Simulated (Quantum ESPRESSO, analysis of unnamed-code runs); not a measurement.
## Si (Fd-3m):O_Si (A centre) (−1), modes by finite differences (Quantum ESPRESSO)

Aim: the highest vibrational modes at O_Si (A centre) in Si (Fd-3m), charge −1, from forces under small displacements. Model: a cell of 64 host atoms with 1 Si taken out and 1 O put in.

Program: Quantum ESPRESSO 7.5. Level of theory: Quantum ESPRESSO plane-wave DFT, PBE, JTH 2.0 PBE potentials; relaxation and finite-displacement force constants of a defect supercell. Results are calculated unless marked as measured.

**1. The starting structure**

The cell holds 64 atoms: 63 Si and 1 O. Cell: a = 10.939 Å, b = 10.939 Å, c = 10.939 Å, α = 90.0°, β = 90.0°, γ = 90.0°. It derives from Si. Nearest the centre at fractional (0.500, 0.500, 0.500): O57 at 0.01 Å, Si61 at 2.37 Å, Si16 at 2.38 Å, Si23 at 2.38 Å, Si38 at 2.38 Å, Si58 at 3.86 Å, Si12 at 3.86 Å, Si60 at 3.87 Å. The cell carries charge −1.

The host's cell was relaxed beforehand at this level; the supercell's shortest repeat is 10.9 Å, and it is sampled at the zone centre.

**2. Relaxation**

Harmonic modes want a structure without forces; the start is slightly displaced and has no symmetry.

Input file pw.in:

```
&CONTROL
  calculation = 'relax'
  prefix = 'pwscf'
  outdir = './tmp'
  pseudo_dir = './pseudo'
  tprnfor = .true.
  disk_io = 'low'
  nstep = 90
  forc_conv_thr = 0.00047
  etot_conv_thr = 0.0001
/
&SYSTEM
  ibrav = 0
  nat = 64
  ntyp = 2
  ecutwfc = 36
  ecutrho = 216
  nbnd = 138
  occupations = 'smearing'
  smearing = 'fd'
  degauss = 0.00073499
  nspin = 2
  starting_magnetization(1) = 0.125
  starting_magnetization(2) = 0.0833
  tot_magnetization = 1
  tot_charge = -1
  nosym = .true.
/
&ELECTRONS
  conv_thr = 6d-08
  electron_maxstep = 100
  mixing_beta = 0.3
/
&IONS
  ion_dynamics = 'bfgs'
/
ATOMIC_SPECIES
Si    28.0850 Si.GGA_PBE-JTH.UPF
O     15.9990 O.GGA_PBE-JTH.UPF
CELL_PARAMETERS angstrom
  10.9388173439    0.0000000000    0.0000000000
   0.0000000000   10.9388173439    0.0000000000
   0.0000000000    0.0000000000   10.9388173439
ATOMIC_POSITIONS crystal
Si     0.0000016869    0.0004096588   -0.0003759152
Si    -0.0012212360    0.2493765266    0.2486401914
Si     0.2500824727    0.0018377881    0.2493250552
Si     0.2491491655    0.2506717025    0.0004893861
Si     0.1251445507    0.1237240832    0.1249598880
Si     0.1259534438    0.3731567278    0.3743724882
Si     0.3723929228    0.1232317041    0.3724744961
Si     0.3746776281    0.3732619970    0.1253719749
Si     0.0002149470   -0.0002563316    0.4965488595
Si    -0.0007386899    0.2499334924    0.7501553765
Si     0.2479017808   -0.0006551256    0.7486581926
Si     0.2488908711    0.2514547715    0.4988926572
Si     0.1249554042    0.1262127315    0.6241997301
Si     0.1248468272    0.3751514754    0.8750874616
Si     0.3733201258    0.1251044083    0.8768633048
Si     0.3728784571    0.3761784400    0.6251636658
Si    -0.0008796249    0.5027430980    0.0010452589
Si    -0.0016445410    0.7501021814    0.2507907933
Si     0.2497411300    0.5009364499    0.2499087872
Si     0.2509149722    0.7519725934   -0.0009265109
Si     0.1252785565    0.6243646833    0.1251745185
Si     0.1233720436    0.8742056249    0.3747309636
Si     0.3762324420    0.6265704010    0.3731850948
Si     0.3739103360    0.8758870750    0.1222678676
Si    -0.0006351279    0.4998665940    0.5017236986
Si     0.0009453543    0.7495513042    0.7494945854
Si     0.2496569162    0.5020891601    0.7494130651
Si     0.2495835742    0.7504834925    0.4998343919
Si     0.1247294714    0.6234723205    0.6249842010
Si     0.1243917333    0.8765990684    0.8758955564
Si     0.3749668927    0.6259165264    0.8745339493
Si     0.3764427424    0.8749925958    0.6257999709
Si     0.4982298453    0.0004753897   -0.0023149725
Si     0.4972090279    0.2495824820    0.2487659622
Si     0.7502249596    0.0030781526    0.2488594884
Si     0.7491444090    0.2502816629    0.0006760511
Si     0.6247581008    0.1247176153    0.1259632617
Si     0.6257129303    0.3735825582    0.3748914216
Si     0.8750483876    0.1235540238    0.3753563079
Si     0.8738235157    0.3763329595    0.1252643054
Si     0.5001224627   -0.0008104556    0.4998373547
Si     0.4972605636    0.2484485423    0.7504975489
Si     0.7470811739    0.0011609233    0.7476056418
Si     0.7510376878    0.2488406009    0.5010682020
Si     0.6251795686    0.1228925945    0.6267129120
Si     0.6269769603    0.3749097641    0.8746243886
Si     0.8747807803    0.1236628093    0.8765064518
Si     0.8742555522    0.3749298045    0.6239121817
Si     0.4991414889    0.4982479022    0.0017237732
Si     0.4997887053    0.7513245330    0.2500182715
Si     0.7490477898    0.4995520285    0.2492317757
Si     0.7500109140    0.7494854103   -0.0004112717
Si     0.6231096110    0.6238936017    0.1272681486
Si     0.6240795624    0.8735545598    0.3754625633
Si     0.8769297409    0.6230061497    0.3747140616
Si     0.8741332895    0.8725851784    0.1260077781
O      0.4999678522    0.5000979656    0.4989683828
Si     0.5006236289    0.7492604813    0.7498040421
Si     0.7484802825    0.4983324028    0.7518313660
Si     0.7493046259    0.7503999706    0.4999536644
Si     0.6243950737    0.6243034517    0.6258640092
Si     0.6245860600    0.8747923309    0.8750304716
Si     0.8766133028    0.6259331598    0.8755246457
Si     0.8742271952    0.8731049569    0.6263020557
K_POINTS gamma
```

The run is started by

```console
$ OMP_NUM_THREADS=1 mpirun -n 4 pw.x -in pw.in > pw.out
```

What it wrote:

```text
[shortened: banners, details of potentials and solvers, and blank lines are left out]
     file Si.GGA_PBE-JTH.UPF: wavefunction(s)  0S 0P renormalized
     file O.GGA_PBE-JTH.UPF: wavefunction(s)  0S 2P 0P renormalized
     gamma-point specific algorithms are used
     bravais-lattice index     =            0
     lattice parameter (alat)  =      20.6714  a.u.
     unit-cell volume          =    8832.9895 (a.u.)^3
     number of atoms/cell      =           64
     number of atomic types    =            2
     number of electrons       =       259.00 (up: 130.00, down: 129.00)
     number of Kohn-Sham states=          138
     kinetic-energy cutoff     =      36.0000  Ry
     charge density cutoff     =     216.0000  Ry
     scf convergence threshold =      6.0E-08
     mixing beta               =       0.3000
     number of iterations used =            8  plain     mixing
     energy convergence thresh.=      1.0E-04
     force convergence thresh. =      4.7E-04
     Exchange-correlation= SLA PW PBX PBC
                           (   1   4   3   4   0   0   0)
     nstep                     =           90
     crystal axes: (cart. coord. in units of alat)
               a(1) = (   1.000000   0.000000   0.000000 )
               a(2) = (   0.000000   1.000000   0.000000 )
               a(3) = (   0.000000   0.000000   1.000000 )
     PseudoPot. # 1 for Si read from file:
     Si.GGA_PBE-JTH.UPF
     Pseudo is Projector augmented-wave + core cor, Zval =  4.0
     Shape of augmentation charge: BESSEL
     PseudoPot. # 2 for O  read from file:
     O.GGA_PBE-JTH.UPF
     Pseudo is Projector augmented-wave + core cor, Zval =  6.0
     Shape of augmentation charge: SINC**2
     atomic species   valence    mass     pseudopotential
     Si                4.00    28.08500     Si( 1.00)
     O                 6.00    15.99900     O ( 1.00)
     Starting magnetic structure
     atomic species   magnetization
     Si              0.125
     O               0.083
     No symmetry found
     site n.     atom                  positions (alat units)
         1        Si     tau(   1) = (   0.0000017   0.0004097  -0.0003759  )
         2        Si     tau(   2) = (  -0.0012212   0.2493765   0.2486402  )
         3        Si     tau(   3) = (   0.2500825   0.0018378   0.2493251  )
         4        Si     tau(   4) = (   0.2491492   0.2506717   0.0004894  )
[...]
number of k points=     1  Fermi-Dirac smearing, width (Ry)=  0.0007
                       cart. coord. in units 2pi/alat
        k(    1) = (   0.0000000   0.0000000   0.0000000), wk =   1.0000000
     Dense  grid:   236689 G-vectors     FFT dimensions: ( 100, 100, 100)
     Smooth grid:   128972 G-vectors     FFT dimensions: (  80,  80,  80)
     Check: negative core charge=   -0.000010
     Generating pointlists ...
     new r_m :   0.0868 (alat units)  1.7946 (a.u.) for type    1
     new r_m :   0.0894 (alat units)  1.8488 (a.u.) for type    2
     starting charge     257.9648, renormalised to     259.0000
     Checking if some PAW data can be deallocated...
     Self-consistent Calculation
     iteration #  1     ecut=    36.00 Ry     beta= 0.30
     total energy              =   -2985.06452450 Ry
     estimated scf accuracy    <       2.23860618 Ry
     total magnetization       =     1.00 Bohr mag/cell
     absolute magnetization    =     1.50 Bohr mag/cell
     iteration #  2     ecut=    36.00 Ry     beta= 0.30
     total energy              =   -2984.79806613 Ry
     estimated scf accuracy    <       0.94396032 Ry
     total magnetization       =     1.00 Bohr mag/cell
[...]
iteration # 10     ecut=    36.00 Ry     beta= 0.30
     total energy              =   -2984.34521244 Ry
     estimated scf accuracy    <       0.00002088 Ry
     total magnetization       =     1.00 Bohr mag/cell
     absolute magnetization    =     1.08 Bohr mag/cell
[... 530 further cycles ...]
     iteration # 10     ecut=    36.00 Ry     beta= 0.30
     Magnetic moment per site  (integrated on atomic sphere of radius R)
     atom   1 (R=0.064)  charge=  0.6085  magn= -0.0001
     atom   2 (R=0.064)  charge=  0.6074  magn=  0.0003
     atom   3 (R=0.064)  charge=  0.6082  magn=  0.0006
     atom   4 (R=0.064)  charge=  0.6074  magn=  0.0003
[...]
End of self-consistent calculation
 ------ SPIN UP ------------
          k = 0.0000 0.0000 0.0000 ( 16116 PWs)   bands (ev):
   -14.1376  -5.8121  -4.8613  -4.8085  -4.8067  -4.7909  -4.7810  -4.6041
    -4.2782  -3.8882  -3.8745  -3.8731  -3.8694  -3.8656  -3.8558  -3.8347
    -3.8217  -3.8155  -3.8000  -3.6789  -3.6696  -3.5710  -3.5149  -2.7556
    -2.7489  -1.8084  -1.8080  -1.7886  -1.7821  -1.7697  -1.7329  -1.6600
[...]
------ SPIN DOWN ----------
          k = 0.0000 0.0000 0.0000 ( 16116 PWs)   bands (ev):
   -14.1371  -5.8011  -4.8583  -4.7965  -4.7896  -4.7797  -4.7686  -4.5924
    -4.2752  -3.8786  -3.8641  -3.8613  -3.8594  -3.8546  -3.8480  -3.8249
    -3.8122  -3.7938  -3.7835  -3.6708  -3.6597  -3.5506  -3.4950  -2.7461
    -2.7209  -1.8001  -1.7950  -1.7777  -1.7734  -1.7620  -1.7295  -1.6533
[...]
the spin up/dw Fermi energies are     6.6123    6.2503 ev
!    total energy              =   -2984.46798194 Ry
     total all-electron energy =     -2984.467982 Ry
     estimated scf accuracy    <          5.9E-10 Ry
     smearing contrib. (-TS)   =      -0.00000091 Ry
     internal energy E=F+TS    =   -2984.46798103 Ry
     The total energy is F=E-TS. E is the sum of the following terms:
     one-electron contribution =     144.53762656 Ry
     hartree contribution      =      54.49591833 Ry
     xc contribution           =    -298.97116150 Ry
     ewald contribution        =    -537.31488652 Ry
     one-center paw contrib.   =   -2347.21547790 Ry
     total magnetization       =     1.00 Bohr mag/cell
     absolute magnetization    =     1.28 Bohr mag/cell
     convergence has been achieved in  10 iterations
     Forces acting on atoms (cartesian axes, Ry/au):
     atom    1 type  1   force =    -0.00024727   -0.00003368   -0.00014734
     atom    2 type  1   force =     0.00008696    0.00002495   -0.00006278
     atom    3 type  1   force =    -0.00009477   -0.00019961   -0.00021436
     atom    4 type  1   force =     0.00025065   -0.00003923    0.00006160
[...]
Total force =     0.003181     Total SCF correction =     0.000041
     Energy error            =      2.8E-05 Ry
     Gradient error          =      5.8E-04 Ry/Bohr
     number of scf cycles    =  51
     number of bfgs steps    =  50
     energy             old  =   -2984.4679540386 Ry
     energy             new  =   -2984.4679819382 Ry
     CASE: energy            _new < energy            _old
     new trust radius        =       0.0073176315 bohr
     new conv_thr            =       0.0000000006 Ry
ATOMIC_POSITIONS (crystal)
Si              -0.0004030947       -0.0014124714       -0.0001029225
Si               0.0016365275        0.2499913850        0.2507622231
Si               0.2500924367       -0.0018020406        0.2505170590
Si               0.2503823517        0.2499925866        0.0019720493
[...]
Check: negative core charge=   -0.000010
     Generating pointlists ...
     Self-consistent Calculation
     iteration #  1     ecut=    36.00 Ry     beta= 0.30
     total energy              =   -2984.46799782 Ry
     estimated scf accuracy    <       0.00000959 Ry
     total magnetization       =     1.00 Bohr mag/cell
     absolute magnetization    =     1.28 Bohr mag/cell
     iteration #  2     ecut=    36.00 Ry     beta= 0.30
     total energy              =   -2984.46799819 Ry
     estimated scf accuracy    <       0.00000295 Ry
     total magnetization       =     1.00 Bohr mag/cell
[...]
iteration #  8     ecut=    36.00 Ry     beta= 0.30
     total energy              =   -2984.46799863 Ry
     estimated scf accuracy    <          8.1E-10 Ry
     total magnetization       =     1.00 Bohr mag/cell
     absolute magnetization    =     1.28 Bohr mag/cell
     iteration #  9     ecut=    36.00 Ry     beta= 0.30
     Magnetic moment per site  (integrated on atomic sphere of radius R)
     atom   1 (R=0.064)  charge=  0.6086  magn= -0.0001
     atom   2 (R=0.064)  charge=  0.6074  magn=  0.0003
     atom   3 (R=0.064)  charge=  0.6081  magn=  0.0006
     atom   4 (R=0.064)  charge=  0.6073  magn=  0.0003
[...]
End of self-consistent calculation
 ------ SPIN UP ------------
          k = 0.0000 0.0000 0.0000 ( 16116 PWs)   bands (ev):
   -14.1382  -5.8119  -4.8616  -4.8078  -4.8065  -4.7903  -4.7804  -4.6052
    -4.2791  -3.8880  -3.8737  -3.8722  -3.8693  -3.8653  -3.8551  -3.8342
    -3.8218  -3.8154  -3.8002  -3.6790  -3.6700  -3.5706  -3.5150  -2.7551
    -2.7494  -1.8082  -1.8077  -1.7886  -1.7828  -1.7697  -1.7331  -1.6603
[...]
------ SPIN DOWN ----------
          k = 0.0000 0.0000 0.0000 ( 16116 PWs)   bands (ev):
   -14.1377  -5.8009  -4.8586  -4.7955  -4.7895  -4.7791  -4.7681  -4.5935
    -4.2761  -3.8785  -3.8637  -3.8607  -3.8587  -3.8546  -3.8473  -3.8241
    -3.8121  -3.7939  -3.7837  -3.6708  -3.6601  -3.5502  -3.4951  -2.7466
    -2.7204  -1.7998  -1.7948  -1.7777  -1.7741  -1.7619  -1.7296  -1.6533
[...]
the spin up/dw Fermi energies are     6.6124    6.2508 ev
!    total energy              =   -2984.46799863 Ry
     total all-electron energy =     -2984.467999 Ry
     estimated scf accuracy    <          2.0E-10 Ry
     smearing contrib. (-TS)   =      -0.00000092 Ry
     internal energy E=F+TS    =   -2984.46799771 Ry
     The total energy is F=E-TS. E is the sum of the following terms:
     one-electron contribution =     144.53395686 Ry
     hartree contribution      =      54.49827138 Ry
     xc contribution           =    -298.97040181 Ry
     ewald contribution        =    -537.31453299 Ry
     one-center paw contrib.   =   -2347.21529115 Ry
     total magnetization       =     1.00 Bohr mag/cell
     absolute magnetization    =     1.28 Bohr mag/cell
     convergence has been achieved in   9 iterations
     Forces acting on atoms (cartesian axes, Ry/au):
     atom    1 type  1   force =    -0.00009136    0.00010953   -0.00023165
     atom    2 type  1   force =     0.00011483    0.00001053   -0.00000637
     atom    3 type  1   force =     0.00006989    0.00007260   -0.00009423
     atom    4 type  1   force =     0.00020450   -0.00008880   -0.00003147
[...]
Total force =     0.002361     Total SCF correction =     0.000018
     Energy error            =      1.7E-05 Ry
     Gradient error          =      4.7E-04 Ry/Bohr
     bfgs converged in  52 scf cycles and  51 bfgs steps
     (criteria: energy <  1.0E-04 Ry, force <  4.7E-04 Ry/Bohr)
     End of BFGS Geometry Optimization
     Final energy             =   -2984.4679986278 Ry
Begin final coordinates
ATOMIC_POSITIONS (crystal)
Si              -0.0004030947       -0.0014124714       -0.0001029225
Si               0.0016365275        0.2499913850        0.2507622231
Si               0.2500924367       -0.0018020406        0.2505170590
Si               0.2503823517        0.2499925866        0.0019720493
[...]
End final coordinates
   JOB DONE.
```

Wall time 53 min (4 MPI ranks of Arm Neoverse V1, shared host); peak memory 1.5 GiB; 3.5 h of CPU time.

[end of part 1 of 2]

[Logs are printed without paths, hosts, clocks, repeated set-up lines and the standing remarks that a program may print on its own settings, such as how far it seeks lower states.]

[Hosts, paths, dates, database ids (printed as entryN), source tags and the programs' standing remarks are cut or masked in the printed files.]
